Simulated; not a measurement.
# Os(0001) / 4.5 Å / 3 layers Re(0001) / 4.5 Å / Os(0001): current against voltage

Wanted: I(V), the biased transmission and the potential profile of Os(0001) / 4.5 Å / 3 layers Re(0001) / 4.5 Å / Os(0001).

Method: plane-wave DFT, PBE, PAW files; density and current solved under bias between two reservoirs (Landauer), atoms on ideal sites; PAW set soft_1.

## Step 1: The starting structure

The cell holds 27 atoms: 24 Os and 3 Re. Cell: a = 2.734 Å, b = 2.734 Å, c = 75.062 Å, α = 90.0°, β = 90.0°, γ = 120.0°. It derives from Os and Re. Regions: left lead, 12 atoms (12 Os); right lead, 12 atoms (12 Os); film, 3 atoms (3 Re). Vacuum lies along c.

## Step 2: With a voltage probe of 50 meV

The density is solved on a 8×8 mesh with one point along the slab's normal, since vacuum closes the cell; the transmission takes a finer 16×16 mesh, because tunnelling weighs small parts of the zone. The current is taken at 300 K, and the energy step of 0.036 eV resolves that Fermi function; the density is filled with the wider smearing of 0.1 eV, which the coarser mesh needs. The outer part of each lead acts as a reservoir. The middle film gets a voltage probe: a level width of 0.05 eV and a Fermi level of its own, at which no net current enters it.

Contents of input.yaml:

```yaml
crystal:
  lattice:
    - [2.7341, 0.0, 0.0]
    - [-1.36705, 2.3678000565, 0.0]
    - [0.0, 0.0, 75.0623987427]
  atoms:
    - { symbol: Os, position: [0.3333333333, 0.6666666667, 0.0932557461] }
    - { symbol: Os, position: [0.6666666667, 0.3333333333, 0.1220298066] }
    - { symbol: Os, position: [0.3333333333, 0.6666666667, 0.150803867] }
    - { symbol: Os, position: [0.6666666667, 0.3333333333, 0.1795779275] }
    - { symbol: Os, position: [0.3333333333, 0.6666666667, 0.208351988] }
    - { symbol: Os, position: [0.6666666667, 0.3333333333, 0.2371260484] }
    - { symbol: Os, position: [0.3333333333, 0.6666666667, 0.2659001089] }
    - { symbol: Os, position: [0.6666666667, 0.3333333333, 0.2946741694] }
    - { symbol: Os, position: [0.3333333333, 0.6666666667, 0.3234482298] }
    - { symbol: Os, position: [0.6666666667, 0.3333333333, 0.3522222903] }
    - { symbol: Os, position: [0.3333333333, 0.6666666667, 0.3809963508] }
    - { symbol: Os, position: [0.6666666667, 0.3333333333, 0.4097704112] }
    - { symbol: Re, position: [0.3333333333, 0.6666666667, 0.4697205337] }
    - { symbol: Re, position: [0.6666666667, 0.3333333333, 0.5] }
    - { symbol: Re, position: [0.3333333333, 0.6666666667, 0.5302794663] }
    - { symbol: Os, position: [0.6666666667, 0.3333333333, 0.5902295888] }
    - { symbol: Os, position: [0.3333333333, 0.6666666667, 0.6190036492] }
    - { symbol: Os, position: [0.6666666667, 0.3333333333, 0.6477777097] }
    - { symbol: Os, position: [0.3333333333, 0.6666666667, 0.6765517702] }
    - { symbol: Os, position: [0.6666666667, 0.3333333333, 0.7053258306] }
    - { symbol: Os, position: [0.3333333333, 0.6666666667, 0.7340998911] }
    - { symbol: Os, position: [0.6666666667, 0.3333333333, 0.7628739516] }
    - { symbol: Os, position: [0.3333333333, 0.6666666667, 0.791648012] }
    - { symbol: Os, position: [0.6666666667, 0.3333333333, 0.8204220725] }
    - { symbol: Os, position: [0.3333333333, 0.6666666667, 0.849196133] }
    - { symbol: Os, position: [0.6666666667, 0.3333333333, 0.8779701934] }
    - { symbol: Os, position: [0.3333333333, 0.6666666667, 0.9067442539] }
kpoints:
  mp_grid: { grid: [8, 8, 1] }
hamiltonian:
  xc: pbe
  pseudopotentials: { kind: paw, paw: { folder: soft_1 } }
scf:
  occupations: { method: fermi_dirac, width: 0.1 }
  max_iter: 80
output:
  current_voltage:
    leads: [[5, 7], [20, 22]]
    bias: [0.5]
    kmesh: [16, 16]
    de: 0.036
    electrode_ends: [11, 15]
    voltage_probe: { sites: [12, 14], broadening: 0.05 }
  write_potential: true
  write_density: true
  volumetric_format: npy
```

Command:

```bash
dft run input.yaml --threads 4 --pin off --max-ram 15360MiB --backend cpu --events-out ev --progress --plain --runs-dir out
```

Numbers of over 12 decimals in the logs are rounded to 6 here.

Output:

```text
Engine: dft, x86_64-unknown-linux-gnu
Pseudopotentials: kind: paw
Pseudopotential: Os, paw, valence charge 16, recommended cutoff 420 eV (normal), soft_1/Os.paw
Pseudopotential: Re, paw, valence charge 15, recommended cutoff 420 eV (normal), soft_1/Re.paw
Functional definition: PBE
  parameter kappa = 0.804
  parameter beta = 0.066725
  exchange = pbe_x(kappa = kappa, mu = beta*pi^2/3)
  correlation = pbe_c(beta = beta)
Crystal: 27 atoms, lattice volume = 485.939 Å³
Basis set: ecut = 420 eV, 9545 PW (Γ)
Bands: 258, of which v1, the nominal top of the filled ones, is band 215 counted from 1 (214 counted from 0)
Symmetry: 12 space group operations
Space group: P-6m2 (ITA 187), of the structure as read, at distance tolerance 7.9e-5 Å
k-points: 10 of 64 (time reversal used)
Non-local potential: Os, projectors of the file, l = 0: 3, l = 1: 2, l = 2: 2, l = 3: 1
Non-local potential: Re, projectors of the file, l = 0: 3, l = 1: 2, l = 2: 2, l = 3: 1
PAW form: soft (Blöchl's): semilocal exchange-correlation on the pseudo side does not see the compensation charge
PAW one-centre angular grid: Os, 590 points (default); XC on 64 Gauss nodes
PAW one-centre angular grid: Re, 590 points (default); XC on 64 Gauss nodes
Initial wavefunctions: pseudopotential atomic-orbital guess
Functional: x = pbe(κ = 0.804, μ = 0.219515), c = pbe(β = 0.066725)
SCF iter   1: F=—  HF=-305869.091737 eV  |F-HF|=—  |Δ(HF+E_count)|=         —  Δρ=5.59e-2  dr2=5.54e1  ethr=3.10e-3  ⟨swp⟩=7.0  Hψ=9962  notcnv=0  defer=12
preconditioner: auto → LDOS  [metal: Δε(μ)=0.087 eV  Ē_g=6.086 eV  σ=0.100 eV  W_gap=0.21  n_scr=104 (ndim 8)  ℏωp=24.6 eV  f_vac=0.172  D(μ)=16.57/eV (n_scr^D=58)  β→1.0]
SCF iter   2: F=—  HF=-305867.231909 eV  |F-HF|=—  |Δ(HF+E_count)|=    1.86e0  Δρ=4.28e-2  dr2=1.50e1  ethr=3.10e-3  ⟨swp⟩=3.2  Hψ=6278  notcnv=0  defer=28
SCF iter   3: F=—  HF=-305863.594106 eV  |F-HF|=—  |Δ(HF+E_count)|=    3.64e0  Δρ=8.68e-3  dr2=1.36e0  ethr=3.10e-3  ⟨swp⟩=3.3  Hψ=5967  notcnv=0  defer=25
SCF iter   4: F=—  HF=-305863.368775 eV  |F-HF|=—  |Δ(HF+E_count)|=   2.25e-1  Δρ=2.68e-3  dr2=8.56e-2  ethr=3.16e-4  ⟨swp⟩=3.1  Hψ=4818  notcnv=0  defer=29
SCF iter   5: F=—  HF=-305863.350539 eV  |F-HF|=—  |Δ(HF+E_count)|=   1.82e-2  Δρ=7.99e-4  dr2=6.27e-3  ethr=1.99e-5  ⟨swp⟩=2.8  Hψ=4437  notcnv=0  defer=29
SCF iter   6: F=—  HF=-305863.351378 eV  |F-HF|=—  |Δ(HF+E_count)|=   8.38e-4  Δρ=3.93e-4  dr2=2.00e-3  ethr=1.46e-6  ⟨swp⟩=3.0  Hψ=4557  notcnv=0  defer=29
SCF iter   7: F=—  HF=-305863.351595 eV  |F-HF|=—  |Δ(HF+E_count)|=   2.18e-4  Δρ=1.46e-4  dr2=5.91e-4  ethr=4.66e-7  ⟨swp⟩=2.8  Hψ=4111  notcnv=0  defer=29
SCF iter   8: F=—  HF=-305863.351554 eV  |F-HF|=—  |Δ(HF+E_count)|=   4.07e-5  Δρ=6.55e-5  dr2=4.82e-5  ethr=1.38e-7  ⟨swp⟩=2.3  Hψ=3828  notcnv=0  defer=29
SCF iter   9: F=—  HF=-305863.352762 eV  |F-HF|=—  |Δ(HF+E_count)|=   1.21e-3  Δρ=3.39e-5  dr2=1.42e-5  ethr=1.12e-8  ⟨swp⟩=2.7  Hψ=4351  notcnv=0  defer=29
SCF iter  10: F=—  HF=-305863.352764 eV  |F-HF|=—  |Δ(HF+E_count)|=   1.34e-6  Δρ=1.08e-5  dr2=4.45e-6  ethr=3.30e-9  ⟨swp⟩=2.3  Hψ=3757  notcnv=0  defer=29
SCF iter  11: F=—  HF=-305863.352764 eV  |F-HF|=—  |Δ(HF+E_count)|=   3.18e-7  Δρ=5.05e-6  dr2=8.03e-7  ethr=1.04e-9  ⟨swp⟩=2.1  Hψ=3745  notcnv=0  defer=29
SCF iter  12: F=-305863.352764 eV  HF=-305863.352764 eV  |F-HF|=3.72e-8  |Δ(HF+E_count)|=   3.18e-8  Δρ=1.90e-6  dr2=4.87e-8  ethr=2.33e-11  ⟨swp⟩=8.6  Hψ=9331  notcnv=0
SCF 1 converged in 12 iterations: F = -305863.352764 eV  dr2 = 4.87e-8
  greatest PAW one-centre occupation: 1.000 electrons in one spin orbital (limit 2), on the Os atom at site 8 (counted from 0), in its partial waves of l = 0
bias +0 V, iteration  1: dr2 2.33e-1 eV, mean Fermi level 19.0342 eV
bias +0 V, iteration  2: dr2 8.61e-3 eV, mean Fermi level 19.0356 eV
bias +0 V, iteration  3: dr2 1.00e-3 eV, mean Fermi level 19.0363 eV
bias +0 V, iteration  4: dr2 8.49e-5 eV, mean Fermi level 19.0367 eV
bias +0 V, iteration  5: dr2 5.12e-6 eV, mean Fermi level 19.0369 eV
bias +0 V, iteration  6: dr2 3.89e-7 eV, mean Fermi level 19.0370 eV
bias +0 V, iteration  7: dr2 9.51e-8 eV, mean Fermi level 19.0370 eV
transmission: 180 of 1800 steps passed
transmission: 360 of 1800 steps passed
[...]
transmission: 1800 of 1800 steps passed
bias +0.5 V, iteration  1: dr2 4.17e2 eV, mean Fermi level 19.0532 eV
bias +0.5 V, iteration  2: dr2 7.71e1 eV, mean Fermi level 19.0433 eV
bias +0.5 V, iteration  3: dr2 5.93e-1 eV, mean Fermi level 19.0392 eV
bias +0.5 V, iteration  4: dr2 1.70e-2 eV, mean Fermi level 19.0392 eV
bias +0.5 V, iteration  5: dr2 4.78e-4 eV, mean Fermi level 19.0394 eV
bias +0.5 V, iteration  6: dr2 1.02e-4 eV, mean Fermi level 19.0393 eV
bias +0.5 V, iteration  7: dr2 1.07e-5 eV, mean Fermi level 19.0392 eV
bias +0.5 V, iteration  8: dr2 4.87e-7 eV, mean Fermi level 19.0392 eV
bias +0.5 V, iteration  9: dr2 2.25e-8 eV, mean Fermi level 19.0392 eV
transmission: 180 of 1800 steps passed
transmission: 360 of 1800 steps passed
[...]
transmission: 1800 of 1800 steps passed
bias +0.5 V, iteration  1: dr2 5.72e-1 eV, mean Fermi level 19.0446 eV
bias +0.5 V, iteration  2: dr2 2.18e-2 eV, mean Fermi level 19.0437 eV
bias +0.5 V, iteration  3: dr2 3.41e-4 eV, mean Fermi level 19.0436 eV
bias +0.5 V, iteration  4: dr2 1.56e-5 eV, mean Fermi level 19.0436 eV
bias +0.5 V, iteration  5: dr2 1.10e-6 eV, mean Fermi level 19.0436 eV
bias +0.5 V, iteration  6: dr2 1.92e-7 eV, mean Fermi level 19.0436 eV
bias +0.5 V, iteration  7: dr2 2.80e-8 eV, mean Fermi level 19.0436 eV
transmission: 180 of 1800 steps passed
transmission: 360 of 1800 steps passed
[...]
transmission: 1800 of 1800 steps passed
bias +0.5 V, iteration  1: dr2 1.76e-1 eV, mean Fermi level 19.0406 eV
bias +0.5 V, iteration  2: dr2 1.13e-2 eV, mean Fermi level 19.0411 eV
bias +0.5 V, iteration  3: dr2 5.87e-4 eV, mean Fermi level 19.0412 eV
bias +0.5 V, iteration  4: dr2 2.26e-5 eV, mean Fermi level 19.0413 eV
bias +0.5 V, iteration  5: dr2 1.02e-6 eV, mean Fermi level 19.0413 eV
bias +0.5 V, iteration  6: dr2 7.36e-7 eV, mean Fermi level 19.0413 eV
bias +0.5 V, iteration  7: dr2 2.40e-8 eV, mean Fermi level 19.0413 eV
transmission: 180 of 1800 steps passed
transmission: 360 of 1800 steps passed
[...]
transmission: 1800 of 1800 steps passed
WARN: The output density's exchange-correlation potential varies sharply where the density is thin. Do not read a vacuum level from v_tot or v_xc, or from such a field of the output density. On a cell that repeats whose density bears no net charge and no dipole along the vacuum's axis use v_es (v_loc + v_h of the components); under efield.dipole_correction with no amplitude use v_es + v_field, which holds any externa [...]
SCF converged after 12 iterations
Free energy (F): -305863.352764 eV
Harris-Foulkes:  -305863.352764 eV  (|F-HF|=3.72e-8)
Internal energy: -305862.711955 eV  (E = F + TS)
E sigma→0 (E₀):  -305863.032359 eV
Entropy (-TS):   -0.640809 eV (-23.734 meV/atom)
Fermi energy:    19.028145 eV
--- Per-component energies (eV) ---
  E_band       = -4633.408819
  E_kinetic    = 13358.760276
  E_local      = -596673.745478  (includes V_loc(G=0)·N_el)
  E_nonlocal   = 4951.632230
  E_hartree    = 293472.413443
  E_xc         = -6673.686700
  E_vxc        = -6768.079794  (∫ρ·V_xc dr)
  E_paw        = -243245.226522  (= ΣΔE_a)
  E_vpaw       = -6446.834683  (= ΣTr[D̂ρ^β])
  E_aug_tail   = 0.010688  (compensation charges beyond the density's cutoff)
  E_ewald      = 228947.130109
  E_smearing   = -0.640809  (= −TS)
  E_closure    = -0.000000  (closes the sum)
  Σ components = -305863.352764   (vs F -305863.352764, Δ=0.00e0)
--- Band table (eV; the first three rows and the last of 10) ---
  k-point 0: bands = [... 211 lower, 17.6487, 17.6487, 17.9527, 17.9669, 17.9669, 17.9669, 17.9669, 17.9739, ... 39 higher]
  k-point 1: bands = [... 211 lower, 17.5125, 17.5454, 17.6632, 17.6662, 17.6854, 17.8223, 17.8307, 17.8307, ... 39 higher]
  k-point 2: bands = [... 211 lower, 18.2915, 18.3102, 18.3616, 18.3813, 18.3952, 18.5911, 18.5911, 18.6016, ... 39 higher]
  k-point 9: bands = [... 211 lower, 19.9874, 19.9876, 20.0136, 20.0138, 20.3900, 20.3900, 20.4391, 20.4391, ... 39 higher]
--- Current–voltage curve ---
  leads      : [5, 7] from 7.00 to 30.76 and [20, 22] from 44.30 to 68.06 Å, reservoirs outside 22.12 and 52.94
  electrodes : end at 30.76 and 44.30 Å
  density    : 286 bands, filled at a thermal energy of 1.000e-1 eV; current at 300 K
  bias (V)   current (A)   every other point   every other energy   edges, levels   drop (V)   electrons moved   misfit (meV)   iterations
        +0      0.0000e0            0.0000e0             0.0000e0        0.0000e0     +0.000            0.00e0           67.0   7
      +0.5     3.0044e-6           4.1999e-6            3.0251e-6       1.4110e-9     +0.453           3.00e-3           80.1   23
  At 0 V the conductance is 5.9190e-6 S, 9.1430e13 S/m².
```

The job ended after 7.7 min (4 threads of AMD EPYC 9R14 (Zen 4), shared host; peak memory 3.4 GiB).

The column dr2 measures how far the density is from self-consistency, as an energy; F and HF (Harris–Foulkes) agree once it is small.

This step gave:

```
free energy                               : -305863.3528 eV
energy at zero smearing                   : -305863.0324 eV
Fermi energy                              : 19.03 eV
conductance at 0 V                        : 9.14e13 S/m²
conductance at 0 V per cell               : 0.07639 G₀
current at 0.5 V                          : 3.00e-6 A
voltage drop at 0.5 V                     : 0.4526 V
cell area                                 : 6.474 Å²
I/V at the lowest positive bias, per cell : 0.07755 G₀
```

Cell area 6.474 Å². Current through one cell, I against bias:

```csv
bias (V),"current through one cell, I (μA)"
0.000,0
0.500,3.00
```

Curves for up to five of the biases; the window between the two Fermi levels is ±V/2. Transmission per spin, zone mean against energy, zero at the mean Fermi level; read off at these points:

```csv
energy (eV),0 V,0.5 V
-0.540,-,0.0395
-0.504,-,0.0381
-0.468,-,0.0408
-0.432,-,0.0415
-0.396,-,0.0447
-0.360,-,0.0494
-0.324,-,0.0453
-0.288,0.0535,0.0410
-0.252,0.0516,0.0397
-0.216,0.0513,0.0435
-0.180,0.0507,0.0413
-0.144,0.0516,0.0406
-0.108,0.0469,0.0427
-0.072,0.0486,0.0463
-0.036,0.0501,0.0490
0.000,0.0485,0.0470
0.036,0.0454,0.0429
0.072,0.0420,0.0399
0.108,0.0387,0.0388
0.144,0.0362,0.0475
0.180,0.0344,0.0465
0.216,0.0393,0.0425
0.252,0.0503,0.0399
0.288,0.0403,0.0399
0.324,-,0.0408
0.360,-,0.0407
0.396,-,0.0397
0.432,-,0.0383
0.468,-,0.0367
0.504,-,0.0342
0.540,-,0.0311
```

Table of open channels of the leads at 0 V, zone mean by energy, zero at the Fermi level:

```csv
energy (eV),channels left,channels right
-0.288,1.31,1.31
-0.252,1.34,1.34
-0.216,1.34,1.34
-0.180,1.24,1.24
-0.144,1.24,1.24
-0.108,1.24,1.24
-0.072,1.20,1.20
-0.036,1.20,1.20
0.000,1.20,1.20
0.036,1.19,1.19
0.072,1.21,1.21
0.108,1.21,1.21
0.144,1.17,1.17
0.180,1.17,1.17
0.216,1.14,1.14
0.252,1.12,1.12
0.288,1.14,1.14
```

Hartree potential energy less that at 0 V, planar mean, 0.5 V against z:

```csv
z (Å),"Hartree potential energy less that at 0 V, planar mean, 0.5 V (eV)"
0.0,0.00272
2.5,0.123
5.0,0.237
7.5,0.255
10.0,0.255
12.5,0.251
15.0,0.246
17.5,0.239
20.0,0.233
22.5,0.225
25.0,0.219
27.5,0.211
30.0,0.210
32.5,0.152
35.0,0.00301
37.5,-0.00327
40.0,-0.0109
42.5,-0.176
45.0,-0.225
47.5,-0.224
50.0,-0.226
52.5,-0.227
55.0,-0.229
57.5,-0.232
60.0,-0.237
62.5,-0.242
65.0,-0.246
67.5,-0.246
70.0,-0.229
72.5,-0.120
```

The biased cycles converged, and the potential of a lead differs from one period to the next by at most 80 meV, more than the few hundredths of an eV wanted.

By hand: at 0.5 V the transmission averages 0.0437 per spin between −V/2 and V/2, so I ≈ G0 T V = 7.748×10⁻⁵ S × 0.0437 × 0.5 V = 1.7e-6 A, against 3.0e-6 A from the program's sum. The listed transmission is the coherent part alone; the rest of the current passes by way of the voltage probe.

[end of part 1 of 2]

[Logs are printed without paths, hosts, clocks, repeated set-up lines and the standing remarks that a program may print on its own settings, such as how far it seeks lower states.]

[Hosts, paths, dates, database ids (printed as entryN), source tags and the programs' standing remarks are cut or masked in the printed files.]
